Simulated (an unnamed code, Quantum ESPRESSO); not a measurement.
# Ag(111), 5 layers against a metal electrode, part 4 of 5

How does the Fermi level of Ag(111), 5 layers move as charge is added against a counter-electrode?

Quantum ESPRESSO 7.5; plane-wave DFT, PBE, GBRV ultrasoft pseudopotentials; geometry by the unnamed code with PAW datasets.

So far. Step 8 (SCF with pw.x: charge 0.0435 e): The electrode's potential over the Fermi level goes from 6.892 to 9.331 eV, the far face's from 4.493 to 4.505 eV. Step 8 (SCF with pw.x: charge 0.0435 e): Gauss's law asks for a slope of 180.95 q/A = 1.087 eV/Å in the gap; the run gives 1.084.

## Step 10: SCF with pw.x: constant Fermi level -5.0 eV

GC-SCF turns the question round: the Fermi level is set (gcscf_mu, against the electrode) and the charge is found.

Contents of mu0.in:

```
&control
  prefix = 'mu0'
  outdir = './out'
  pseudo_dir = './pseudo'
  calculation = 'scf'
  tprnfor = .true.
/
&system
  ibrav = 0
  nat = 5
  ntyp = 1
  ecutwfc = 40
  ecutrho = 200
  occupations = 'smearing'
  smearing = 'mv'
  degauss = 0.02
  assume_isolated = 'esm'
  esm_bc = 'bc3'
  lgcscf = .true.
  gcscf_mu = -5.0
/
&electrons
  conv_thr = 1e-07
  mixing_beta = 0.1
  electron_maxstep = 120
  mixing_mode = 'TF'
  diagonalization = 'rmm-davidson'
  diago_rmm_conv = .false.
  diago_full_acc = .true.
/
ATOMIC_SPECIES
  Ag  107.8682  ag_pbe_v1.4.uspp.F.UPF
CELL_PARAMETERS angstrom
  2.89206673507891 0.00000000002887 0.00000000000000
  1.44603336751446 2.50460326203269 0.00000000000000
  0.00000000000000 0.00000000000000 24.44545040390000
ATOMIC_POSITIONS crystal
  Ag  0.666666666667 0.666666666667 -0.134044839211
  Ag  0.000000000000 0.000000000000 -0.037447617211
  Ag  0.333333333333 0.333333333333 0.059149604889
  Ag  0.666666666667 0.666666666667 0.157402404970
  Ag  -0.000000000000 -0.000000000000 0.256767061565
K_POINTS automatic
  12 12 1 0 0 0
```

The run is started by

```bash
> OMP_NUM_THREADS=1 mpirun -n 8 pw.x -nk 8 -in mu0.in > mu0.out
```

Output:

```text
[banner, memory and clock lines left out]
Program PWSCF v.7.5 starts
[citation notice left out]

[...]
Message from routine iosys:
[...]
Message from routine setup:
[...]
bravais-lattice index     =            0
     lattice parameter (alat)  =       5.4652  a.u.
     unit-cell volume          =    1194.9284 (a.u.)^3
     number of atoms/cell      =            5
     number of atomic types    =            1
     number of electrons       =        95.00
     number of Kohn-Sham states=           58
     kinetic-energy cutoff     =      40.0000  Ry
     charge density cutoff     =     200.0000  Ry
     scf convergence threshold =      1.0E-07
     mixing beta               =       0.1000
     number of iterations used =            8  TF        mixing
     Exchange-correlation=  SLA  PW   PBX  PBC
                           (   1   4   3   4   0   0   0)

     Effective Screening Medium Method
     Boundary Conditions: Vacuum-Slab-Metal
     total charge in unit cell        =   0.0000
     grid points for fit at edges     =        4

     >>>>> Grand-Canonical SCF is activated <<<<<
     Initial Total Charge  =     0.000000 e
     Target Fermi Energy   =    -5.000000 eV
     Thr. of Fermi Energy  =     0.010000 eV
     Wave-shift of Kerker  =     0.400000 bohr^-1
     Wave-shift of Hartree =     1.500000 bohr^-1
     Mixing Rate of Fermi  =     0.050000

[...]
PseudoPot. # 1 for Ag read from file:
     ./pseudo/ag_pbe_v1.4.uspp.F.UPF
     Pseudo is Ultrasoft + core correction, Zval = 19.0
     Generated by new atomic code, or converted to UPF format
     Using radial grid of  887 points,  6 beta functions with:
                l(1) =   0
                l(2) =   0
                l(3) =   1
                l(4) =   1
                l(5) =   2
                l(6) =   2
     Q(r) pseudized with  6 coefficients,  rinner =    1.300   1.300   1.300
                                                       1.300   1.300

     atomic species   valence    mass     pseudopotential
     Ag               19.00   107.86820     Ag( 1.00)

      6 Sym. Ops. (no inversion) found

[...]
number of k points=    19  Marzari-Vanderbilt smearing, width (Ry)=  0.0200
[...]
Dense  grid:    57195 G-vectors     FFT dimensions: (  25,  25, 216)

     Smooth grid:    40469 G-vectors     FFT dimensions: (  24,  24, 192)

     Initial potential from superposition of free atoms

     starting charge      92.4998, renormalised to      95.0000

     negative rho (up, down):  2.490E-03 0.000E+00
     Starting wfcs are   65 randomized atomic wfcs

     Self-consistent Calculation

     iteration #  1     ecut=    40.00 Ry     beta= 0.10
     Davidson diagonalization with overlap
     ethr =  1.00E-05,  avg # of iterations = 77.9

     negative rho (up, down):  2.774E-03 0.000E+00

     total energy              =   -1479.17177695 Ry
     estimated scf accuracy    <       3.57232957 Ry

     total charge of GC-SCF    =       0.00665809 e
     the Fermi energy          =      -0.53976892 eV
                        (error :       4.46023108 eV)

     iteration #  2     ecut=    40.00 Ry     beta= 0.10
[...]
negative rho (up, down):  7.643E-03 0.000E+00

[...]
total energy              =   -1477.53411529 Ry
     estimated scf accuracy    <       2.13290843 Ry

     total charge of GC-SCF    =       0.01867297 e
     the Fermi energy          =      -2.52341422 eV
                        (error :       2.47658578 eV)

     iteration #  3     ecut=    40.00 Ry     beta= 0.10
     RMM-DIIS diagonalization
[...]
negative rho (up, down):  8.869E-03 0.000E+00

[...]
total energy              =   -1478.06222463 Ry
     estimated scf accuracy    <       0.09374677 Ry

     total charge of GC-SCF    =       0.01973349 e
     the Fermi energy          =      -5.74062611 eV
                        (error :       0.74062611 eV)

     iteration #  4     ecut=    40.00 Ry     beta= 0.10
     RMM-DIIS diagonalization
[...]
negative rho (up, down):  9.854E-03 0.000E+00

[...]
total energy              =   -1478.05031277 Ry
     estimated scf accuracy    <       0.03836568 Ry

     total charge of GC-SCF    =       0.01777562 e
     the Fermi energy          =      -6.00991099 eV
                        (error :       1.00991099 eV)

     iteration #  5     ecut=    40.00 Ry     beta= 0.10
[...]
negative rho (up, down):  9.746E-03 0.000E+00

[...]
total energy              =   -1478.04632002 Ry
     estimated scf accuracy    <       0.01667827 Ry

     total charge of GC-SCF    =       0.01334827 e
     the Fermi energy          =      -5.69292029 eV
                        (error :       0.69292029 eV)

     iteration #  6     ecut=    40.00 Ry     beta= 0.10
     RMM-DIIS diagonalization
[...]
negative rho (up, down):  9.601E-03 0.000E+00

[...]
total energy              =   -1478.05310563 Ry
     estimated scf accuracy    <       0.00349846 Ry

     total charge of GC-SCF    =       0.01371328 e
     the Fermi energy          =      -4.87667648 eV
                        (error :       0.12332352 eV)

[...]
iteration # 29     ecut=    40.00 Ry     beta= 0.10
     RMM-DIIS diagonalization
     c_bands:  2 eigenvalues not converged
     c_bands:  2 eigenvalues not converged
     c_bands:  2 eigenvalues not converged
[...]
negative rho (up, down):  2.704E-03 0.000E+00

[...]
total energy              =   -1478.05449650 Ry
     estimated scf accuracy    <       0.00000067 Ry

     total charge of GC-SCF    =       0.00492730 e
     the Fermi energy          =      -5.00911467 eV
                        (error :       0.00911467 eV)

     iteration # 30     ecut=    40.00 Ry     beta= 0.10
[...]
negative rho (up, down):  2.480E-03 0.000E+00

[...]
total energy              =   -1478.05563834 Ry
     estimated scf accuracy    <       0.00000010 Ry

     total charge of GC-SCF    =       0.00472517 e
     the Fermi energy          =      -5.00775312 eV
                        (error :       0.00775312 eV)

     iteration # 31     ecut=    40.00 Ry     beta= 0.10
     RMM-DIIS diagonalization
     c_bands:  2 eigenvalues not converged
     c_bands:  2 eigenvalues not converged
     c_bands:  2 eigenvalues not converged
[...]
negative rho (up, down):  2.447E-03 0.000E+00

[...]
total energy              =   -1478.05580021 Ry
     estimated scf accuracy    <       0.00000014 Ry

     total charge of GC-SCF    =       0.00470527 e
     the Fermi energy          =      -5.00281114 eV
                        (error :       0.00281114 eV)

     iteration # 32     ecut=    40.00 Ry     beta= 0.10
     RMM-DIIS diagonalization
[...]
negative rho (up, down):  1.985E-03 0.000E+00

[...]
End of self-consistent calculation

          k = 0.0000 0.0000 0.0000 (  5193 PWs)   bands (ev):

   -96.9709 -96.9475 -96.8572 -96.7596 -96.7211 -60.4686 -60.4264 -60.3846
   -60.3846 -60.3638 -60.3638 -60.3247 -60.2584 -60.2584 -60.2120 -60.1800
   -60.1800 -60.1699 -60.1439 -60.1439 -12.4112 -11.7691 -11.2459 -11.0932
   -11.0354  -9.7689  -9.7331  -9.7100  -9.7100  -9.6090  -9.6090  -9.5840
    -9.5840  -9.4129  -9.4129  -9.3605  -9.3605  -9.1944  -8.6898  -8.6898
    -8.6437  -8.6437  -8.3909  -8.3909  -8.1552  -8.1552  -7.9725  -7.9725
    -7.7577  -5.7140  -4.8407  -1.4397  -0.7516  -0.5008   1.0226   1.4263
     3.8413   3.8929

          k =-0.0000 0.0962 0.0000 (  5195 PWs)   bands (ev):

   -96.9701 -96.9468 -96.8564 -96.7589 -96.7204 -60.4665 -60.4254 -60.3933
   -60.3867 -60.3726 -60.3659 -60.3241 -60.2663 -60.2604 -60.2114 -60.1881
   -60.1821 -60.1691 -60.1520 -60.1459 -12.2224 -11.5880 -11.1183 -10.9471
   -10.8867  -9.8587  -9.7839  -9.7449  -9.6539  -9.6195  -9.5839  -9.5215
    -9.5030  -9.4924  -9.4026  -9.3265  -9.2928  -9.2668  -8.7677  -8.7661
    -8.7028  -8.6255  -8.5438  -8.3907  -8.2985  -8.1575  -8.1544  -7.9659
    -7.2485  -5.4238  -4.4315  -1.2852  -0.5861  -0.3780   1.1820   1.5756
     3.9924   4.0536

[...]
the Fermi energy is    -5.0025 ev

!    total energy              =   -1478.05519597 Ry
     estimated scf accuracy    <       0.00000006 Ry

!    total charge of GC-SCF    =       0.00445042 e
     smearing contrib. (-TS)   =       0.00002455 Ry
     internal energy E=F+TS    =   -1478.05522052 Ry

     The total energy is F=E-TS. E is the sum of the following terms:
     one-electron contribution = -146260.21003618 Ry
     hartree contribution      =   73101.20593321 Ry
     xc contribution           =    -144.85374598 Ry
     ewald contribution        =   71825.80426393 Ry
     pot.stat. contrib. (-muN) =      -0.00163550 Ry

     convergence has been achieved in  32 iterations

     negative rho (up, down):  1.985E-03 0.000E+00

     Forces acting on atoms (cartesian axes, Ry/au):

     atom    1 type  1   force =     0.00000000    0.00000000   -0.00689502
     atom    2 type  1   force =     0.00000000    0.00000000    0.00191270
     atom    3 type  1   force =     0.00000000    0.00000000    0.00450112
     atom    4 type  1   force =     0.00000000    0.00000000    0.00013849
     atom    5 type  1   force =     0.00000000    0.00000000   -0.00052186

     Total force =     0.008471     Total SCF correction =     0.005032
     SCF correction compared to forces is large: reduce conv_thr to get better values

[...]
```

This step gave:

* Fermi energy: -5.003 eV
* vacuum line at the lower end of the cell, over the Fermi level: 4.473 eV
* slope of the potential above: 0.1112 eV/Å
* vacuum line at the upper end of the cell, over the Fermi level: 5.002 eV
* charge found by GC-SCF: 0.004450 e

The potential energy, planar mean oscillates, so the rows of the table below give means over windows of 2.38 Å about each position, cut where the curve ends. Its maxima inside the range that stand out by 2 % of the span (Å: eV): -2.1: 0.688, 0.2: 0.783, 2.6: 0.998, 5.1: 1.09. Its minima: -3.3: -22.6, -0.9: -22.8, 1.5: -22.6, 3.9: -22.8, 6.2: -22.4.

Electrostatic potential energy of an electron; zero at the Fermi level. Potential energy, planar mean against z; means over each step:

```tsv
z (Å)	potential energy, planar mean (eV)
-11.03	4.47
-8.65	4.47
-6.27	4.40
-3.89	-7.25
-1.51	-8.89
0.87	-8.77
3.25	-8.66
5.63	-8.46
8.01	2.60
10.39	4.79
```

Gauss's law asks for a slope of 180.95 q/A = 0.111 eV/Å in the gap; the run gives 0.111.

## Step 11: Ground state: constant Fermi level -3.0 eV

mu1.in is the input of step 10 with these lines changed:

```diff
@@ -1,3 +1,3 @@
 &control
-  prefix = 'mu0'
+  prefix = 'mu1'
   outdir = './out'
@@ -19,3 +19,3 @@
   lgcscf = .true.
-  gcscf_mu = -5.0
+  gcscf_mu = -3.0
 /
```

The run is started by

```bash
> OMP_NUM_THREADS=1 mpirun -n 8 pw.x -nk 8 -in mu1.in > mu1.out
```

Output:

```text
[banner, memory and clock lines left out]
Program PWSCF v.7.5 starts
[...]
Message from routine iosys:
[...]
Message from routine setup:
[...]
number of electrons       =        95.00
     number of Kohn-Sham states=           58
     kinetic-energy cutoff     =      40.0000  Ry
     charge density cutoff     =     200.0000  Ry
[...]
number of k points=    19  Marzari-Vanderbilt smearing, width (Ry)=  0.0200
[...]
Dense  grid:    57195 G-vectors     FFT dimensions: (  25,  25, 216)
[...]
negative rho (up, down):  2.490E-03 0.000E+00
     Starting wfcs are   65 randomized atomic wfcs
[...]
negative rho (up, down):  2.636E-03 0.000E+00
[...]
estimated scf accuracy    <       3.42648828 Ry
[...]
the Fermi energy          =      -0.43976892 eV
[...]
negative rho (up, down):  8.660E-03 0.000E+00
[...]
estimated scf accuracy    <       2.10309486 Ry
[...]
the Fermi energy          =      -1.72697971 eV
[...]
negative rho (up, down):  9.520E-03 0.000E+00
[...]
estimated scf accuracy    <       0.06082034 Ry
[...]
the Fermi energy          =      -4.42981104 eV
[...]
negative rho (up, down):  1.077E-02 0.000E+00
[...]
estimated scf accuracy    <       0.03640122 Ry
[...]
the Fermi energy          =      -4.40396064 eV
[...]
negative rho (up, down):  1.091E-02 0.000E+00
[...]
estimated scf accuracy    <       0.00780362 Ry
[...]
the Fermi energy          =      -3.29268064 eV
[...]
negative rho (up, down):  1.085E-02 0.000E+00
[...]
estimated scf accuracy    <       0.00531204 Ry
[...]
the Fermi energy          =      -3.10944811 eV
[...]
negative rho (up, down):  1.182E-02 0.000E+00
[...]
estimated scf accuracy    <       0.00587879 Ry
[...]
the Fermi energy          =      -3.10140146 eV
[...]
negative rho (up, down):  1.198E-02 0.000E+00
[...]
estimated scf accuracy    <       0.00128126 Ry
[...]
the Fermi energy          =      -3.10843563 eV
[...]
negative rho (up, down):  1.182E-02 0.000E+00
[...]
estimated scf accuracy    <       0.00058947 Ry
[...]
the Fermi energy          =      -3.17125940 eV
[...]
negative rho (up, down):  1.186E-02 0.000E+00
[...]
estimated scf accuracy    <       0.00039925 Ry
[...]
the Fermi energy          =      -3.10780356 eV
[...]
negative rho (up, down):  1.181E-02 0.000E+00
[...]
estimated scf accuracy    <       0.00012784 Ry
[...]
the Fermi energy          =      -3.16964784 eV
[...]
negative rho (up, down):  1.096E-02 0.000E+00
[...]
estimated scf accuracy    <       0.00008253 Ry
[...]
the Fermi energy          =      -3.16474772 eV
[...]
negative rho (up, down):  1.039E-02 0.000E+00
[...]
estimated scf accuracy    <       0.00024898 Ry
[...]
the Fermi energy          =      -3.06633999 eV
[...]
negative rho (up, down):  1.014E-02 0.000E+00
[...]
estimated scf accuracy    <       0.00009018 Ry
[...]
the Fermi energy          =      -3.06774281 eV
[...]
negative rho (up, down):  8.666E-03 0.000E+00
[...]
estimated scf accuracy    <       0.00002009 Ry
[...]
the Fermi energy          =      -3.07941561 eV
[...]
negative rho (up, down):  8.562E-03 0.000E+00
[...]
estimated scf accuracy    <       0.00003470 Ry
[...]
the Fermi energy          =      -3.07459192 eV
[...]
negative rho (up, down):  8.277E-03 0.000E+00
[...]
estimated scf accuracy    <       0.00000694 Ry
[...]
the Fermi energy          =      -3.07666145 eV
[...]
negative rho (up, down):  7.087E-03 0.000E+00
[...]
estimated scf accuracy    <       0.00000553 Ry
[...]
the Fermi energy          =      -3.07069428 eV
[...]
negative rho (up, down):  6.704E-03 0.000E+00
[...]
estimated scf accuracy    <       0.00000360 Ry
[...]
the Fermi energy          =      -3.05209766 eV
[...]
negative rho (up, down):  6.226E-03 0.000E+00
[...]
estimated scf accuracy    <       0.00000260 Ry
[...]
the Fermi energy          =      -3.05111619 eV
[...]
negative rho (up, down):  5.455E-03 0.000E+00
[...]
estimated scf accuracy    <       0.00000202 Ry
[...]
the Fermi energy          =      -3.04893247 eV
[...]
negative rho (up, down):  5.139E-03 0.000E+00
[...]
estimated scf accuracy    <       0.00000122 Ry
[...]
the Fermi energy          =      -3.03867333 eV
[...]
negative rho (up, down):  4.871E-03 0.000E+00
[...]
estimated scf accuracy    <       0.00000105 Ry
[...]
the Fermi energy          =      -3.03545997 eV
[...]
negative rho (up, down):  4.054E-03 0.000E+00
[...]
estimated scf accuracy    <       0.00000099 Ry
[...]
the Fermi energy          =      -3.03074155 eV
[...]
negative rho (up, down):  3.753E-03 0.000E+00
[...]
estimated scf accuracy    <       0.00000045 Ry
[...]
the Fermi energy          =      -3.02707560 eV
[...]
negative rho (up, down):  3.691E-03 0.000E+00
[...]
estimated scf accuracy    <       0.00000030 Ry
[...]
the Fermi energy          =      -3.02105241 eV
[...]
negative rho (up, down):  3.436E-03 0.000E+00
[...]
estimated scf accuracy    <       0.00000028 Ry
[...]
the Fermi energy          =      -3.01957265 eV
[...]
negative rho (up, down):  3.288E-03 0.000E+00
[...]
estimated scf accuracy    <       0.00000028 Ry
[...]
the Fermi energy          =      -3.01748502 eV
[...]
negative rho (up, down):  2.949E-03 0.000E+00
[...]
estimated scf accuracy    <       0.00000022 Ry
[...]
the Fermi energy          =      -3.01330860 eV
[...]
negative rho (up, down):  2.922E-03 0.000E+00
[...]
estimated scf accuracy    <       0.00000017 Ry
[...]
the Fermi energy          =      -3.00831850 eV
[...]
negative rho (up, down):  2.768E-03 0.000E+00
[...]
estimated scf accuracy    <       0.00000012 Ry
[...]
the Fermi energy          =      -3.00899562 eV
[...]
negative rho (up, down):  2.594E-03 0.000E+00
[...]
estimated scf accuracy    <       0.00000011 Ry
[...]
the Fermi energy          =      -3.00912506 eV
[...]
negative rho (up, down):  1.887E-03 0.000E+00
[...]
the Fermi energy is    -3.0071 ev
!    total energy              =   -1478.05634809 Ry
     estimated scf accuracy    <       0.00000008 Ry
!    total charge of GC-SCF    =      -0.01460078 e
     smearing contrib. (-TS)   =      -0.00003342 Ry
     internal energy E=F+TS    =   -1478.05631467 Ry
[...]
one-electron contribution = -146274.60215997 Ry
     hartree contribution      =   73115.59850596 Ry
     xc contribution           =    -144.86014400 Ry
     ewald contribution        =   71825.80426393 Ry
[...]
convergence has been achieved in  33 iterations
     negative rho (up, down):  1.887E-03 0.000E+00
[...]
Total force =     0.008226     Total SCF correction =     0.003641
[...]
```

Read from the output:

- Fermi energy: -3.007 eV
- vacuum line at the lower end of the cell, over the Fermi level: 4.556 eV
- slope of the potential above: -0.3632 eV/Å
- vacuum line at the upper end of the cell, over the Fermi level: 3.008 eV
- charge found by GC-SCF: -0.01460 e

Gauss's law asks for a slope of 180.95 q/A = -0.365 eV/Å in the gap; the run gives -0.363.

[end of part 4 of 5]

[Logs are printed without paths, hosts, clocks, repeated set-up lines and the standing remarks that a program may print on its own settings, such as how far it seeks lower states.]

[Hosts, paths, dates, database ids (printed as entryN), source tags and the programs' standing remarks are cut or masked in the printed files.]

[Maps of the electrostatic potential energy from the unnamed code leave out the sawtooth potential of an applied field or a dipole correction, so their vacuum need not be flat; planar profiles and work functions include it.]
